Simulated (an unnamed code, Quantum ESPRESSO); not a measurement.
# ReOs in the Bh ordering: electron–phonon coupling with Quantum ESPRESSO, part 2 of 4

Each step names its level of theory.

So far. Step 2 (Relaxing tightly for phonons): The largest force is now zero by symmetry and the largest stress component 0.0015 GPa. Step 3 (Ground state with pw.x): With these potentials, mesh and smearing the cell is at 0.036 GPa. The relaxed cell has a = 2.743, c = 4.355 Å (conventional setting).

The structure was built from a prototype and need not be the compound's stable phase.

## 4. Second program, linear response: Fermi–Dirac smearing of 0.1 eV

Level of this step: DFT PBEsol, scalar-relativistic, plane waves, GBRV ultrasoft pseudopotentials (Quantum ESPRESSO).

ph.x gives each mode's frequency and linewidth; λ of a mode follows from Gaussian double-delta sums over the k mesh, here at four widths.

ph.in

```
phonons and couplings
&INPUTPH
  prefix          = 'x'
  outdir          = './tmp'
  tr2_ph          = 1.0d-15
  fildyn          = 'x.dyn'
  fildvscf        = 'dvscf'
  ldisp           = .true.
  nq1             = 2
  nq2             = 2
  nq3             = 2
  electron_phonon = 'simple'
  el_ph_ngauss    = 0
  el_ph_sigma     = 0.00734986
  el_ph_nsigma    = 4
  alpha_mix(1)    = 0.5
  amass(1)        = 190.23
  amass(2)        = 186.207
/
```

On the command line:

```sh
$ OMP_NUM_THREADS=1 mpirun -n 4 ph.x -nk 4 -in ph.in > ph.x.log
```

What it wrote:

```text
[banner, memory and clock lines left out]
Program PHONON v.7.5

     ./tmp/x.save/

     IMPORTANT: XC functional enforced from input :
     Exchange-correlation= PBESOL
                           (   1   4  10   8   0   0   0)
     Any further DFT definition will be discarded
     Please, verify this is what you really want

     G-vector sticks info

     negative rho (up, down):  2.700E-01 0.000E+00
     Reading collected, re-writing distributed wavefunctions in ./tmp/

     Dynamical matrices for ( 2, 2, 2)  uniform grid of q-points
     (   4 q-points):
       N         xq(1)         xq(2)         xq(3)
       1   0.000000000   0.000000000   0.000000000
       2   0.000000000   0.000000000  -0.314978713
       3  -0.000000611  -0.577350269   0.000000000
       4  -0.000000611  -0.577350269  -0.314978713

     Number and degeneracy of irreps per q-point
       N         xq(1)         xq(2)         xq(3)   N irreps
Eigenvectors exchange needed    1    3
Eigenvectors exchange needed    3    4
       1   0.000000000   0.000000000   0.000000000       4
        2   2   1   1
       2   0.000000000   0.000000000  -0.314978713       4
        1   1   2   2
       3  -0.000000611  -0.577350269   0.000000000       6
     No degeneracy
       4  -0.000000611  -0.577350269  -0.314978713       6
     No degeneracy

     Saving dvscf to file. Distribute only q points, not irreducible representations.

     Calculation of q =    0.0000000   0.0000000   0.0000000

     phonons and couplings

     bravais-lattice index     =            0
     lattice parameter (alat)  =       5.1840  a.u.
     unit-cell volume          =     191.5232 (a.u.)^3
     number of atoms/cell      =            2
     number of atomic types    =            2
     kinetic-energy cut-off    =      45.0000  Ry
     charge density cut-off    =     360.0000  Ry
     convergence threshold     =      1.0E-15
     beta                      =       0.5000
     number of iterations used =            4
     Exchange-correlation= PBESOL
                           (   1   4  10   8   0   0   0)

     celldm(1)=    5.18403  celldm(2)=    0.00000  celldm(3)=    0.00000
     celldm(4)=    0.00000  celldm(5)=    0.00000  celldm(6)=    0.00000

     crystal axes: (cart. coord. in units of alat)
               a(1) = (  1.0000 -0.0000  0.0000 )
               a(2) = ( -0.5000  0.8660  0.0000 )
               a(3) = (  0.0000  0.0000  1.5874 )

     reciprocal axes: (cart. coord. in units 2 pi/alat)
               b(1) = (  1.0000  0.5773 -0.0000 )
               b(2) = (  0.0000  1.1547 -0.0000 )
               b(3) = ( -0.0000 -0.0000  0.6300 )

     Atoms inside the unit cell:

     Cartesian axes

     site n.  atom      mass           positions (alat units)
        1  Os    190.2300   tau(    1) = (    0.00000    0.57735    0.39685  )
        2  Re    186.2070   tau(    2) = (    0.50000    0.28867    1.19056  )

     Computing dynamical matrix for
                    q = (   0.0000000   0.0000000   0.0000000 )

      7 Sym.Ops. (with q -> -q+G )

     G cutoff =  245.0628  (  22189 G-vectors)     FFT grid: ( 32, 32, 50)
     G cutoff =  122.5314  (   7775 G-vectors)  smooth grid: ( 24, 24, 36)

     number of k points=    48  Fermi-Dirac smearing, width (Ry)=  0.0073

     PseudoPot. # 1 for Os read from file:
     ./pseudo/Os.upf
     Pseudo is Ultrasoft + core correction, Zval = 16.0
     Using radial grid of  983 points,  8 beta functions with:
                l(1) =   0
                l(2) =   0
                l(3) =   1
                l(4) =   1
                l(5) =   2
                l(6) =   2
                l(7) =   3
                l(8) =   3
     Q(r) pseudized with  8 coefficients,  rinner =    1.150   1.150   1.150
                                                       1.150   1.150   1.150
                                                       1.150

     PseudoPot. # 2 for Re read from file:
     ./pseudo/Re.upf
     Pseudo is Ultrasoft + core correction, Zval = 15.0
     Using radial grid of  981 points,  8 beta functions with:
                l(1) =   0
                l(2) =   0
                l(3) =   1
                l(4) =   1
                l(5) =   2
                l(6) =   2
                l(7) =   3
                l(8) =   3
     Q(r) pseudized with  8 coefficients,  rinner =    1.150   1.150   1.150
                                                       1.150   1.150   1.150
                                                       1.150

     Mode symmetry, C_3h (-6)   point group:

     Atomic displacements:
     There are    4 irreducible representations

     Representation     1      2 modes -  To be done

     Representation     2      2 modes -  To be done

     Representation     3      1 modes -  To be done

     Representation     4      1 modes -  To be done

     Alpha used in Ewald sum =   2.8000

     negative rho (up, down):  2.700E-01 0.000E+00

     Representation #   1 modes #   1   2

     Self-consistent Calculation

     Pert. #  1: Fermi energy shift (Ry) =    -8.6736E-19     7.5232E-37
     Pert. #  2: Fermi energy shift (Ry) =    -8.6736E-19     5.0154E-37

      thresh= 1.000E-02 alpha_mix =  0.500 |ddv_scf|^2 =  3.153E-06

     Pert. #  1: Fermi energy shift (Ry) =    -2.8912E-19    -3.9183E-39
     Pert. #  2: Fermi energy shift (Ry) =    -1.4456E-19    -3.9183E-39

      thresh= 1.776E-04 alpha_mix =  0.500 |ddv_scf|^2 =  1.472E-07

     Pert. #  1: Fermi energy shift (Ry) =    -5.4210E-20    -9.7958E-40
     Pert. #  2: Fermi energy shift (Ry) =     9.0350E-21    -1.4694E-39

      thresh= 3.836E-05 alpha_mix =  0.500 |ddv_scf|^2 =  5.798E-09

     Pert. #  1: Fermi energy shift (Ry) =     1.0842E-19     0.0000E+00
     Pert. #  2: Fermi energy shift (Ry) =     0.0000E+00     3.9795E-40

      thresh= 7.615E-06 alpha_mix =  0.500 |ddv_scf|^2 =  4.488E-11

     Pert. #  1: Fermi energy shift (Ry) =    -3.6140E-20     6.1224E-41
     Pert. #  2: Fermi energy shift (Ry) =    -7.2280E-20     6.1224E-41

      thresh= 6.699E-07 alpha_mix =  0.500 |ddv_scf|^2 =  1.932E-12

     Pert. #  1: Fermi energy shift (Ry) =     3.6140E-20     3.0612E-41
     Pert. #  2: Fermi energy shift (Ry) =    -9.0350E-21     7.6530E-41

      thresh= 1.390E-07 alpha_mix =  0.500 |ddv_scf|^2 =  1.849E-14

     Pert. #  1: Fermi energy shift (Ry) =     1.0842E-19     6.1224E-41
     Pert. #  2: Fermi energy shift (Ry) =    -1.8070E-20     1.0714E-40

      thresh= 1.360E-08 alpha_mix =  0.500 |ddv_scf|^2 =  2.165E-15

     Pert. #  1: Fermi energy shift (Ry) =     1.0842E-19     6.1224E-41
     Pert. #  2: Fermi energy shift (Ry) =    -1.0842E-19     1.0714E-40

[...]
atomic species   valence    mass     pseudopotential
     Os               16.00   190.23000     Os( 1.00)
     Re               15.00   186.20700     Re( 1.00)

      6 Sym. Ops. (no inversion) found

   Cartesian axes

     site n.     atom                  positions (alat units)
         1        Os     tau(   1) = (   0.0000006   0.5773503   0.3968522  )
         2        Re     tau(   2) = (   0.5000003   0.2886746   1.1905566  )

     number of k points=   272  Fermi-Dirac smearing, width (Ry)=  0.0073

     Number of k-points >= 100: set verbosity='high' to print them.

     Dense  grid:    22189 G-vectors     FFT dimensions: (  32,  32,  50)

     Smooth grid:     7775 G-vectors     FFT dimensions: (  24,  24,  36)

     The potential is recalculated from file :
     ./tmp/_ph0/x.q_4/x.save/charge-density

     negative rho (up, down):  2.700E-01 0.000E+00
     Starting wfcs are   26 atomic wfcs

     Band Structure Calculation
     Davidson diagonalization with overlap

     ethr =  3.23E-11,  avg # of iterations = 12.2

     End of band structure calculation

     Number of k-points >= 100: set verbosity='high' to print the bands.

     the Fermi energy is    25.5035 ev

     Writing config to output data dir ./tmp/_ph0/x.q_4/x.save/ :
     XML data file

     phonons and couplings

     bravais-lattice index     =            0
     lattice parameter (alat)  =       5.1840  a.u.
     unit-cell volume          =     191.5232 (a.u.)^3
     number of atoms/cell      =            2
     number of atomic types    =            2
     kinetic-energy cut-off    =      45.0000  Ry
     charge density cut-off    =     360.0000  Ry
     convergence threshold     =      1.0E-15
     beta                      =       0.5000
     number of iterations used =            4
     Exchange-correlation= PBESOL
                           (   1   4  10   8   0   0   0)

     celldm(1)=    5.18403  celldm(2)=    0.00000  celldm(3)=    0.00000
     celldm(4)=    0.00000  celldm(5)=    0.00000  celldm(6)=    0.00000

     crystal axes: (cart. coord. in units of alat)
               a(1) = (  1.0000 -0.0000  0.0000 )
               a(2) = ( -0.5000  0.8660  0.0000 )
               a(3) = (  0.0000  0.0000  1.5874 )

     reciprocal axes: (cart. coord. in units 2 pi/alat)
               b(1) = (  1.0000  0.5773 -0.0000 )
               b(2) = (  0.0000  1.1547 -0.0000 )
               b(3) = ( -0.0000 -0.0000  0.6300 )

     Atoms inside the unit cell:

     Cartesian axes

     site n.  atom      mass           positions (alat units)
        1  Os    190.2300   tau(    1) = (    0.00000    0.57735    0.39685  )
        2  Re    186.2070   tau(    2) = (    0.50000    0.28867    1.19056  )

     Computing dynamical matrix for
                    q = (  -0.0000006  -0.5773503  -0.3149787 )

      3 Sym.Ops. (with q -> -q+G )

     G cutoff =  245.0628  (  22189 G-vectors)     FFT grid: ( 32, 32, 50)
     G cutoff =  122.5314  (   7775 G-vectors)  smooth grid: ( 24, 24, 36)

     number of k points=   272  Fermi-Dirac smearing, width (Ry)=  0.0073

     PseudoPot. # 1 for Os read from file:
     ./pseudo/Os.upf
     Pseudo is Ultrasoft + core correction, Zval = 16.0
     Using radial grid of  983 points,  8 beta functions with:
[...]
Q(r) pseudized with  8 coefficients,  rinner =    1.150   1.150   1.150
                                                       1.150   1.150   1.150
                                                       1.150

     PseudoPot. # 2 for Re read from file:
     ./pseudo/Re.upf
     Pseudo is Ultrasoft + core correction, Zval = 15.0
     Using radial grid of  981 points,  8 beta functions with:
                l(1) =   0
                l(2) =   0
                l(3) =   1
                l(4) =   1
                l(5) =   2
                l(6) =   2
                l(7) =   3
                l(8) =   3
     Q(r) pseudized with  8 coefficients,  rinner =    1.150   1.150   1.150
                                                       1.150   1.150   1.150
                                                       1.150

     Atomic displacements:
     There are    6 irreducible representations

     Representation     1      1 modes -  To be done

     Representation     2      1 modes -  To be done

     Representation     3      1 modes -  To be done

     Representation     4      1 modes -  To be done

     Representation     5      1 modes -  To be done

     Representation     6      1 modes -  To be done

     Alpha used in Ewald sum =   2.8000

     negative rho (up, down):  2.700E-01 0.000E+00

     Representation #   1 mode #   1

     Self-consistent Calculation

[...]
End of self-consistent calculation

     Convergence has been achieved

     Representation #   2 mode #   2

     Self-consistent Calculation

[...]
End of self-consistent calculation

     Convergence has been achieved

     Representation #   3 mode #   3

     Self-consistent Calculation

[...]
End of self-consistent calculation

     Convergence has been achieved

     Representation #   4 mode #   4

     Self-consistent Calculation

[...]
End of self-consistent calculation

     Convergence has been achieved

     Representation #   5 mode #   5

     Self-consistent Calculation

[...]
End of self-consistent calculation

     Convergence has been achieved

     Representation #   6 mode #   6

     Self-consistent Calculation

[...]
thresh= 3.210E-04 alpha_mix =  0.500 |ddv_scf|^2 =  7.191E-07

      thresh= 8.480E-05 alpha_mix =  0.500 |ddv_scf|^2 =  1.433E-08

      thresh= 1.197E-05 alpha_mix =  0.500 |ddv_scf|^2 =  1.021E-09

      thresh= 3.195E-06 alpha_mix =  0.500 |ddv_scf|^2 =  2.155E-12

      thresh= 1.468E-07 alpha_mix =  0.500 |ddv_scf|^2 =  2.431E-13

      thresh= 4.931E-08 alpha_mix =  0.500 |ddv_scf|^2 =  2.364E-14

      thresh= 1.537E-08 alpha_mix =  0.500 |ddv_scf|^2 =  1.970E-15

      thresh= 4.438E-09 alpha_mix =  0.500 |ddv_scf|^2 =  3.261E-17

     End of self-consistent calculation

     Convergence has been achieved

     Number of q in the star =    3
     List of q in the star:
          1  -0.000000611  -0.577350269  -0.314978713
          2  -0.499999695   0.288675663  -0.314978713
          3   0.500000305   0.288674606  -0.314978713

     Diagonalizing the dynamical matrix

     q = (   -0.000000611  -0.577350269  -0.314978713 )

 **************************************************************************
     freq (    1) =       3.937412 [THz] =     131.337919 [cm-1]
     freq (    2) =       4.406941 [THz] =     146.999745 [cm-1]
     freq (    3) =       4.568469 [THz] =     152.387733 [cm-1]
     freq (    4) =       4.693897 [THz] =     156.571552 [cm-1]
     freq (    5) =       6.175069 [THz] =     205.978136 [cm-1]
     freq (    6) =       6.775504 [THz] =     226.006475 [cm-1]
 **************************************************************************

     Gaussian Broadening:   0.007 Ry, ngauss=   0
     DOS =  7.148717 states/spin/Ry/Unit Cell at Ef= 25.514431 eV
     double delta at Ef =116.138695
[...]
Gaussian Broadening:   0.015 Ry, ngauss=   0
     DOS =  6.989479 states/spin/Ry/Unit Cell at Ef= 25.504451 eV
     double delta at Ef = 89.105088
[...]
Gaussian Broadening:   0.022 Ry, ngauss=   0
     DOS =  7.497232 states/spin/Ry/Unit Cell at Ef= 25.500724 eV
     double delta at Ef = 85.777210
[...]
lambda(    5)=  0.0817   gamma=   22.30 GHz
     lambda(    6)=  0.0244   gamma=    8.04 GHz

     Gaussian Broadening:   0.029 Ry, ngauss=   0
     DOS =  7.978159 states/spin/Ry/Unit Cell at Ef= 25.501756 eV
     double delta at Ef =104.389511
     lambda(    1)=  0.0618   gamma=    7.30 GHz
     lambda(    2)=  0.0269   gamma=    3.99 GHz
     lambda(    3)=  0.0459   gamma=    7.30 GHz
     lambda(    4)=  0.0531   gamma=    8.91 GHz
     lambda(    5)=  0.0783   gamma=   22.75 GHz
     lambda(    6)=  0.0381   gamma=   13.34 GHz
```

This step gave:

```
highest frequency, solved or plainly interpolated : 226.0 cm⁻¹
omega log against width                           : 20.39, 19.65, 19.52, 19.54 meV, at widths 0.1 to 0.4 eV
```

As ph.x prints them, no sum rule imposed; at the zone centre the sum is no linewidth. Double-delta sums:

```
q1   q2   q3  star  mode  omega (meV)  lambda_q, sigma 0.1 eV  lambda_q, sigma 0.2 eV  lambda_q, sigma 0.3 eV  lambda_q, sigma 0.4 eV  half width at sigma 0.2 (meV)
 0    0    0     1     1      -0.3027                       0                       0                       0                       0                              0
 0    0    0     1     2      -0.3027                       0                       0                       0                       0                              0
 0    0    0     1     3      -0.1281                       0                       0                       0                       0                        4.14e-5
 0    0    0     1     4        19.55                  0.2165                  0.1864                  0.1741                  0.1551                         0.1149
 0    0    0     1     5        19.55                  0.2165                  0.1864                  0.1741                  0.1551                         0.1149
 0    0    0     1     6        21.52                    0.24                  0.2982                  0.1754                   0.126                         0.2228
 0    0  0.5     1     1        12.68                       0                  0.0097                  0.0287                  0.0429                       0.002523
 0    0  0.5     1     2        12.68                       0                  0.0097                  0.0287                  0.0429                       0.002523
 0    0  0.5     1     3        13.51                       0                  0.0062                  0.0176                  0.0234                        0.00182
 0    0  0.5     1     4        13.51                       0                  0.0062                  0.0176                  0.0234                        0.00182
 0    0  0.5     1     5        21.58                       0                  0.0028                  0.0082                  0.0133                       0.002068
 0    0  0.5     1     6        24.83                       0                 1.00e-4                 4.00e-4                  0.0019                        8.27e-5
 0  0.5    0     3     1        14.08                  0.1907                  0.2041                  0.1588                  0.1405                        0.06534
 0  0.5    0     3     2        17.89                  0.0643                  0.1293                  0.0986                  0.0814                        0.06683
 0  0.5    0     3     3        19.59                  0.3121                  0.3549                  0.2201                  0.1514                         0.2197
 0  0.5    0     3     4        21.41                  0.6976                  0.4273                  0.2989                   0.249                          0.316
 0  0.5    0     3     5        22.86                  0.0087                  0.0269                  0.0296                  0.0347                         0.0227
 0  0.5    0     3     6        27.26                  0.1691                  0.0865                  0.0696                  0.0682                         0.1038
 0  0.5  0.5     3     1        16.28                  0.0971                  0.0772                  0.0616                  0.0618                        0.03304
 0  0.5  0.5     3     2        18.23                  0.0496                  0.0373                  0.0277                  0.0269                        0.01998
 0  0.5  0.5     3     3        18.89                  0.0186                  0.0154                  0.0268                  0.0459                       0.008892
 0  0.5  0.5     3     4        19.41                  0.0691                  0.0521                  0.0443                  0.0531                        0.03164
 0  0.5  0.5     3     5        25.54                  0.1637                  0.1213                  0.0817                  0.0783                         0.1277
 0  0.5  0.5     3     6        28.02                  0.0074                   0.009                  0.0244                  0.0381                        0.01137
```

Mean over the q mesh without its centre; few wavevectors enter, so none of the widths can be taken as converged. Coupling constant λ, lambda against Gaussian width:

```
Gaussian width (eV)  coupling constant λ, lambda
              0.100                        0.792
              0.200                        0.665
              0.300                        0.504
              0.400                        0.462
```

λ runs from 0.792 at 0.1 eV to 0.462 at 0.4 eV.

(Continued in part 3 of 4.)

[Logs are printed without paths, hosts, clocks, repeated set-up lines and the standing remarks that a program may print on its own settings, such as how far it seeks lower states.]

[Hosts, paths, dates, database ids (printed as entryN), source tags and the programs' standing remarks are cut or masked in the printed files.]
